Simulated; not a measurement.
# CaMgZnAs2 (built on the sites of a database entry of CaZn2As2): phonon inputs changed

Aim: a phonon run on CaMgZnAs2 (built on the sites of a database entry of CaZn2As2) at the usual settings, then tests of other inputs against it.

Main program and level: unnamed code; DFT PBE, scalar-relativistic, plane waves, norm-conserving pseudopotentials.

The structure was built from a prototype and need not be the compound's stable phase.

**1. Starting point**

The structure is trigonal, space group P3m1 (No. 156). Conventional cell: a = 4.276 Å, b = 4.276 Å, c = 7.087 Å, α = 90.00°, β = 90.00°, γ = 120.00°. Ca has 6 As at 3.04 to 3.05 Å nearest. Nearest to Mg lie 4 As at 2.61 to 2.66 Å. Nearest to Zn lie 4 As at 2.61 to 2.68 Å. Nearest to As lie 3 Zn at 2.61 Å and 1 Mg at 2.66 Å and 3 Ca at 3.04 Å. As has 3 Mg at 2.61 Å and 1 Zn at 2.68 Å and 3 Ca at 3.05 Å nearest. Farther neighbours are not listed.

**2. Modes at Γ**

The cell comes from relaxations at this level that are not shown. The zone centre comes first: it holds the modes that light can see, as far as symmetry allows. The response to a homogeneous field gives the Born charges and the dielectric tensor.

Contents of input.yaml:

```yaml
crystal:
  lattice:
    - [4.2759081808, -2.906e-06, 0.0]
    - [-2.1379515737, 3.7030465618, 0.0]
    - [0.0, 0.0, 7.0871332343]
  atoms:
    - { symbol: Ca, position: [0.0, 0.0, 0.0011384031] }
    - { symbol: Mg, position: [0.3333333333, 0.6666666667, 0.6275846746] }
    - { symbol: Zn, position: [0.6666666667, 0.3333333333, 0.3702026875] }
    - { symbol: As, position: [0.3333333333, 0.6666666667, 0.2523437709] }
    - { symbol: As, position: [0.6666666667, 0.3333333333, 0.7487304639] }
kpoints:
  mp_grid: { grid: [6, 6, 4] }
hamiltonian:
  xc: pbe
  pseudopotentials: { kind: nc }
scf:
  occupations: { method: fixed }
output:
  eigenvalues: true
phonons:
  method: dfpt
  dielectric: true
  rigid_motions: translations
```

Started as:

```console
> dft run input.yaml --threads 8 --pin off --max-ram 14336MiB --backend cpu --events-out ev --progress --plain --runs-dir out
```

Numbers of over 12 decimals in the logs are rounded to 6 here.

Output:

```text
Engine: dft, aarch64-unknown-linux-gnu
Pseudopotentials: kind: nc
Pseudopotential: Ca, nc, valence charge 10, recommended cutoff 925.187132 eV (normal), Ca.nc.paw (PseudoDojo's, or run here from an input of PseudoDojo's: the run reads no file of this project's for it)
Pseudopotential: Mg, nc, valence charge 10, recommended cutoff 1142.878222 eV (normal), Mg.nc.paw
Pseudopotential: Zn, nc, valence charge 20, recommended cutoff 1142.878222 eV (normal), Zn.nc.paw
Pseudopotential: As, nc, valence charge 15, recommended cutoff 1142.878222 eV (normal), As.nc.paw
Functional definition: PBE
  parameter kappa = 0.804
  parameter beta = 0.066725
  exchange = pbe_x(kappa = kappa, mu = beta*pi^2/3)
  correlation = pbe_c(beta = beta)
Crystal: 5 atoms, lattice volume = 112.217 Å³
Basis set: ecut = 1142.878222 eV, 9849 PW (Γ), exchange–correlation on 96×96×160 points (8 copies of the dense FFT grid, shifted against one another)
Bands: 42, of which v1, the nominal top of the filled ones, is band 35 counted from 1 (34 counted from 0)
Symmetry: 6 space group operations
k-points: 47 of 144 (irreducible under 2 space group operations, time reversal used)
Non-local potential: Ca, projectors of the file, l = 0: 2, l = 1: 2, l = 2: 2
Non-local potential: Mg, projectors of the file, l = 0: 2, l = 1: 2
Non-local potential: Zn, projectors of the file, l = 0: 2, l = 1: 2, l = 2: 2, l = 3: 1
Non-local potential: As, projectors of the file, l = 0: 2, l = 1: 2, l = 2: 2
Initial density: superposition of atomic densities (chi_scale 0.1, normalization cell, long waves kept (reshape's long-wave potential 0.04 eV rms))
Initial wavefunctions: pseudopotential atomic-orbital guess
Functional: x = pbe(κ = 0.804, μ = 0.219515), c = pbe(β = 0.066725)
SCF iter   1: F=—  HF=-14135.419828 eV  |F-HF|=—  |Δ(HF+E_count)|=         —  Δρ=5.59e-2  dr2=7.00e0  ethr=3.10e-3  ⟨swp⟩=9.2  Hψ=9560  notcnv=0  defer=216
preconditioner: auto → Resta (q_TF=auto, 2.522 Å⁻¹)  ε∞=6.3  [insulator: Δε(μ)=0.149 eV  Ē_g=7.738 eV  n_scr=34 (ndim 8)  ℏωp=17.9 eV  f_vac=0.007  ε∞_Penn≈6.3]
SCF iter   2: F=—  HF=-14133.887083 eV  |F-HF|=—  |Δ(HF+E_count)|=    1.53e0  Δρ=2.40e-2  dr2=8.28e-1  ethr=3.10e-3  ⟨swp⟩=5.2  Hψ=4535  notcnv=0  defer=212
SCF iter   3: F=—  HF=-14133.697701 eV  |F-HF|=—  |Δ(HF+E_count)|=   1.89e-1  Δρ=8.12e-3  dr2=8.15e-2  ethr=1.18e-3  ⟨swp⟩=4.6  Hψ=4316  notcnv=0  defer=233
SCF iter   4: F=—  HF=-14133.694582 eV  |F-HF|=—  |Δ(HF+E_count)|=   3.12e-3  Δρ=2.29e-3  dr2=7.75e-3  ethr=1.16e-4  ⟨swp⟩=4.0  Hψ=2876  notcnv=0  defer=235
SCF iter   5: F=—  HF=-14133.695628 eV  |F-HF|=—  |Δ(HF+E_count)|=   1.05e-3  Δρ=1.00e-3  dr2=1.05e-3  ethr=1.11e-5  ⟨swp⟩=3.0  Hψ=2811  notcnv=0  defer=235
SCF iter   6: F=—  HF=-14133.696076 eV  |F-HF|=—  |Δ(HF+E_count)|=   4.48e-4  Δρ=5.85e-4  dr2=2.72e-4  ethr=1.49e-6  ⟨swp⟩=3.2  Hψ=4290  notcnv=0  defer=235
SCF iter   7: F=—  HF=-14133.696137 eV  |F-HF|=—  |Δ(HF+E_count)|=   6.11e-5  Δρ=1.52e-4  dr2=2.70e-5  ethr=3.88e-7  ⟨swp⟩=2.0  Hψ=3602  notcnv=0  defer=235
SCF iter   8: F=—  HF=-14133.696162 eV  |F-HF|=—  |Δ(HF+E_count)|=   2.53e-5  Δρ=3.91e-5  dr2=2.68e-6  ethr=3.85e-8  ⟨swp⟩=2.0  Hψ=2462  notcnv=0  defer=229
SCF iter   9: F=—  HF=-14133.696508 eV  |F-HF|=—  |Δ(HF+E_count)|=   3.45e-4  Δρ=1.11e-5  dr2=2.60e-7  ethr=3.82e-9  ⟨swp⟩=2.0  Hψ=2576  notcnv=0  defer=224
SCF iter  10: F=—  HF=-14133.696508 eV  |F-HF|=—  |Δ(HF+E_count)|=   9.51e-8  Δρ=3.20e-6  dr2=9.56e-9  ethr=3.72e-10  ⟨swp⟩=2.4  Hψ=2951  notcnv=0  defer=224
SCF iter  11: F=—  HF=-14133.696508 eV  |F-HF|=—  |Δ(HF+E_count)|=   4.11e-9  Δρ=8.83e-7  dr2=1.05e-9  ethr=1.37e-11  ⟨swp⟩=2.3  Hψ=3028  notcnv=0  defer=224
SCF iter  12: F=-14133.696508 eV  HF=-14133.696508 eV  |F-HF|=7.28e-12  |Δ(HF+E_count)|=  3.75e-10  Δρ=1.85e-7  dr2=4.45e-11  ethr=1.00e-12  ⟨swp⟩=22.1  Hψ=19286  notcnv=0
SCF 1 converged in 12 iterations: F = -14133.696508 eV  dr2 = 4.45e-11
  Residual-converged pass: ⟨swp⟩=1.1  Hψ=2168  notcnv=0  max |occ|·‖R‖ = 7.0e-9 eV (tolerance 1.0e-8 eV)  dr2=4.45e-11  max |Δocc| = 0.0e0
DFPT response loops at Γ: preconditioner auto → Resta (q_TF=auto, 2.522 Å⁻¹)  ε∞=9.6 (no band partly filled); β = 1.00, the filter's whole step (`scf.mixing.beta` (0.50) is not read by the response loops at its default; to damp them type it under 1.00, their step now; it binds the ground state too); Broyden in place of MSR1
── the response to a field inside a basis, on 14×14×8 k-points: an SCF that follows is theirs, and a resumed run solves both again ──
Bands: 36, of which v1, the nominal top of the filled ones, is band 35 counted from 1 (34 counted from 0)
k-points: 420
Initial density: handed on by an earlier stage of this run
Initial wavefunctions: pseudopotential atomic-orbital guess (no wavefunctions were taken with the density)
Eigensolver: Dense (420 Hₖ)
SCF iter   1: F=—  HF=-14133.541147 eV  |F-HF|=—  |Δ(HF+E_count)|=         —  Δρ=5.58e-4  dr2=1.33e-4  ethr=1.00e-1
preconditioner: auto → Resta (q_TF=auto, 2.522 Å⁻¹)  ε∞=7.1  [insulator: Δε(μ)=0.712 eV  Ē_g=7.229 eV  n_scr=34 (ndim 8)  ℏωp=17.9 eV  f_vac=0.030  ε∞_Penn≈7.1]
SCF iter   2: F=—  HF=-14133.541157 eV  |F-HF|=—  |Δ(HF+E_count)|=   9.96e-6  Δρ=2.84e-4  dr2=4.28e-5  ethr=1.90e-7
SCF iter   3: F=—  HF=-14133.541165 eV  |F-HF|=—  |Δ(HF+E_count)|=   8.16e-6  Δρ=4.06e-5  dr2=2.16e-6  ethr=6.11e-8
SCF iter   4: F=—  HF=-14133.541165 eV  |F-HF|=—  |Δ(HF+E_count)|=   5.70e-7  Δρ=2.33e-5  dr2=4.83e-7  ethr=3.08e-9
SCF iter   5: F=-14133.541165 eV  HF=-14133.541165 eV  |F-HF|=2.48e-8  |Δ(HF+E_count)|=   1.95e-7  Δρ=4.65e-6  dr2=3.77e-8  ethr=6.90e-10
SCF 1 converged in 5 iterations: F = -14133.541165 eV  dr2 = 3.77e-8
DFPT response loops at Γ: preconditioner auto → Resta (q_TF=auto, 2.522 Å⁻¹)  ε∞=9.2 (no band partly filled); β = 1.00, the filter's whole step (`scf.mixing.beta` (0.50) is not read by the response loops at its default; to damp them type it under 1.00, their step now; it binds the ground state too); Broyden in place of MSR1
WARN: field response: inside a basis, on 14×14×8 points, no mesh in reach settles it: take ε∞, Z* and everything formed from them with what they may err, as stated (eps_inf_uncertainty, zstar_uncertainty_e), and compare with field_mesh: kpoints on a denser kpoints.mp_grid
WARN: field response: ε∞ stands inside a basis, on 14×14×8 points; the force constants stand on the 6×6×4 k-mesh, whose period is 8.23 times the interband length at k = (0.0000, 0.0000, 0.0000), direct gap 0.646 eV, under 14: take them and everything formed from them as unconverged, and compare with a denser kpoints.mp_grid
SCF converged after 12 iterations
Free energy (F): -14133.696508 eV
Harris-Foulkes:  -14133.696508 eV  (|F-HF|=7.28e-12)
Internal energy: -14133.696508 eV  (E = F + TS)
E sigma→0 (E₀):  -14133.696508 eV
Fermi energy:    8.673063 eV
--- Per-component energies (eV) ---
  E_band       = -1576.065401
  E_kinetic    = 7943.962837
  E_local      = -13980.804662  (includes V_loc(G=0)·N_el)
  E_nonlocal   = -3997.877502
  E_hartree    = 5246.407361
  E_xc         = -2321.899865
  E_vxc        = -2034.160853  (∫ρ·V_xc dr)
  E_ewald      = -7023.484677
  E_smearing   = -0.000000  (= −TS)
  E_closure    = -0.000000  (closes the sum)
  Σ components = -14133.696508   (vs F -14133.696508, Δ=0.00e0)
--- Band table (eV; the first three rows and the last of 47) ---
  k-point 0: bands = [... 31 lower, 7.5020, 8.6414, 8.6731, 8.6731, 9.3191, 10.6284, 11.2778, 11.6304, ... 3 higher]
  k-point 1: bands = [... 31 lower, 7.6262, 7.6262, 8.4405, 8.4405, 9.7280, 11.0750, 11.6018, 11.6018, ... 3 higher]
  k-point 2: bands = [... 31 lower, 7.8963, 7.8963, 8.0748, 8.0748, 9.8318, 11.1682, 11.5308, 11.5308, ... 3 higher]
  k-point 46: bands = [... 31 lower, 5.9343, 6.3667, 6.9433, 7.2632, 10.7849, 11.2781, 11.9505, 12.4709, ... 3 higher]
--- Phonons (Γ-DFPT): 10 representative perturbations + reference, on 47 of 144 k-points (Σ response iterations 38) ---
  k mesh reduced under 2 symmetry operations, with k and −k counted as one. Each operation leaves every solved perturbation unchanged. A smaller set is not considered because the run solves the response to a homogeneous field
  ASR residual: 1.858e-2 → 0.000e0 eV/Å²; symmetrization residual: 3.305e-4 eV/Å²
  ASR residual per site (eV/Å²): 1.86e-5 1.86e-2 1.56e-4 1.05e-4 1.59e-4
  Γ frequencies (cm⁻¹): 0.00 0.00 0.00 91.24 91.24 134.76 139.89 139.89 162.85 166.85 166.85 186.96 275.01 275.01 282.74
  ε∞ (high-frequency dielectric tensor):
       11.411293     0.000000     0.000000
       -0.000000    11.411293    -0.000000
        0.000000    -0.000000    11.027736
  ε⁰ (static dielectric tensor: ions relaxed, cell fixed):
       18.853806     0.000000    -0.000000
        0.000000    18.853806     0.000000
       -0.000000     0.000000    21.536614
  ε⁰ − ε∞ (ionic part):
        7.442513     0.000000    -0.000000
        0.000000     7.442513     0.000000
       -0.000000     0.000000    10.508878
  softest optical mode at Γ: 91.24 cm⁻¹; the repairs (sum rule, projections) moved no ω² at Γ by more than (16.23 cm⁻¹)²
  Born effective charges Z* (e; rows j = field, columns β = displacement):
    site 0:
         2.37344   -0.00000    0.00000
         0.00000    2.37344    0.00000
        -0.00000    0.00000    3.15078
    site 1:
         1.78918   -0.00000    0.00000
         0.00000    1.78918   -0.00000
         0.00000   -0.00000    1.49324
    site 2:
         2.07919   -0.00000    0.00000
         0.00000    2.07919   -0.00000
         0.00000   -0.00000    1.73977
    site 3:
        -3.38942    0.00000   -0.00000
        -0.00000   -3.38942    0.00000
        -0.00000    0.00000   -2.98168
    site 4:
        -2.85239    0.00000   -0.00000
         0.00000   -2.85239    0.00000
         0.00000    0.00000   -3.40211
  Z* charge neutrality: 1.840e-2 e pre-enforcement
  solved inside a basis spanned on kpoints, on 14×14×8 k-points transformed towards the longest dipole, which do not settle them: ε∞ is read to err by 1.5e-1, Z* by 1.4e-1 e (field_mesh: kpoints solves on kpoints); Z* is corrected for what the basis lacks
  optical modes at Γ without the LO–TO term, one row a degenerate level:
      ω (cm⁻¹)  modes    IR ((D/Å)²/amu)
         91.24      2             0.0243
        134.76      1             4.8214
        139.89      2             0.5985
        162.85      1             1.5434
        166.85      2            17.2529
        186.96      1             7.3714
        275.01      2             9.8238
        282.74      1             1.4649
  optical modes at Γ + LO–TO along q̂ = [1.0000, 0.0000, 0.0000]:
      ω (cm⁻¹)  modes    IR ((D/Å)²/amu)
         91.24      1             0.0122
         91.29      1             0.0034
        134.76      1             4.8214
        139.89      1             0.2993
        140.50      1             0.0347
        162.85      1             1.5434
        166.85      1             8.6265
        186.96      1             7.3714
[...]
optical modes at Γ + LO–TO along q̂ = [0.0000, 1.0000, 0.0000]:
      ω (cm⁻¹)  modes    IR ((D/Å)²/amu)
[...]
199.46      1             5.5427
        275.01      1             4.9119
        282.74      1             1.4649
        294.23      1             8.2690
  optical modes at Γ + LO–TO along q̂ = [0.0000, 0.0000, 1.0000]:
      ω (cm⁻¹)  modes    IR ((D/Å)²/amu)
         91.24      2             0.0243
        139.89      2             0.5985
        146.52      1             0.6213
        166.85      2            17.2529
        166.92      1             0.3187
        228.22      1            10.0317
        275.01      2             9.8238
        290.45      1             4.2294
```

The job ended after 8.6 min (8 threads of Arm Neoverse N1, shared host; peak memory 7.1 GiB; 67 min of CPU time).

This step gave:

| Quantity | Value |
| --- | --- |
| gap on the k-mesh | 0.6460 eV |
| volume per atom | 22.44 Å³ |
| sum-rule residual before enforcement | 0.01858 eV/Å² |
| miss of the charge sum rule | 0.01840 e |
| estimated error of the dielectric tensor | 0.1457 |
| estimated error of the Born charges | 0.1394 e |
| point group | 3m |
| highest optical mode at the zone centre (no LO-TO term) | 282.7 cm⁻¹ |
| lowest optical zone-centre mode | 91.24 cm⁻¹ |
| mean high-frequency dielectric constant | 11.28 |
| largest Born charge (third of the trace) | -3.254 e |
| mean static dielectric constant | 19.75 |
| top of the zone-centre spectrum with the field | 294.2 cm⁻¹ |

Without the LO-TO term. Patterns of degenerate modes are one choice out of their space. Modes at Γ, with each element's share of the kinetic energy:

| mode | frequency (cm⁻¹) | symmetry | Ca % | Mg % | Zn % | As % |
| --- | --- | --- | --- | --- | --- | --- |
| 1 | 0.0 | acoustic | 14 | 9 | 23 | 54 |
| 2 | 0.0 | acoustic | 14 | 9 | 23 | 54 |
| 3 | 0.0 | acoustic | 14 | 9 | 23 | 54 |
| 4 | 91.2 | E | 2 | 10 | 23 | 65 |
| 5 | 91.2 | E | 2 | 10 | 23 | 65 |
| 6 | 134.8 | A1 | 2 | 4 | 67 | 28 |
| 7 | 139.9 | E | 63 | 3 | 21 | 12 |
| 8 | 139.9 | E | 63 | 3 | 21 | 12 |
| 9 | 162.8 | A1 | 5 | 4 | 1 | 89 |
| 10 | 166.8 | E | 20 | 0 | 32 | 48 |
| 11 | 166.8 | E | 20 | 0 | 32 | 48 |
| 12 | 187.0 | A1 | 67 | 4 | 8 | 21 |
| 13 | 275.0 | E | 0 | 78 | 0 | 22 |
| 14 | 275.0 | E | 0 | 78 | 0 | 22 |
| 15 | 282.7 | A1 | 11 | 79 | 1 | 8 |

Displacements in mode 5 (91.2 cm⁻¹), the largest set to 1:
```
Ca1  0.13  0.31  0.00
Mg2  0.36  0.87  0.00
Zn3 -0.33 -0.80  0.00
As4 -0.31 -0.75  0.00
As5  0.41  1.00  0.00
```

Displacements in mode 10 (166.8 cm⁻¹), the largest set to 1:
```
Ca1 -0.06 -0.92  0.00
Mg2  0.01  0.13  0.00
Zn3 -0.05 -0.90  0.00
As4  0.06  1.00  0.00
As5  0.01  0.24  0.00
```

Before it was imposed, the acoustic sum rule was missed by 0.019 eV/Å² and the charge sum rule by 0.018 e. Small misses are needed for a sound result but don't prove that mesh and cutoff are converged. The lowest optical mode is real, 91.2 cm⁻¹.

The log warns of the k mesh: “the force constants stand on the 6×6×4 k-mesh, whose period is 8.23 times the interband length at k = (0.0000, 0.0000, 0.0000), direct gap 0.646 eV, under 14: take them and everything formed from them as unconverged”.

[end of part 1 of 3]

[Logs are printed without paths, hosts, clocks, repeated set-up lines and the standing remarks that a program may print on its own settings, such as how far it seeks lower states.]

[Hosts, paths, dates, database ids (printed as entryN), source tags and the programs' standing remarks are cut or masked in the printed files.]
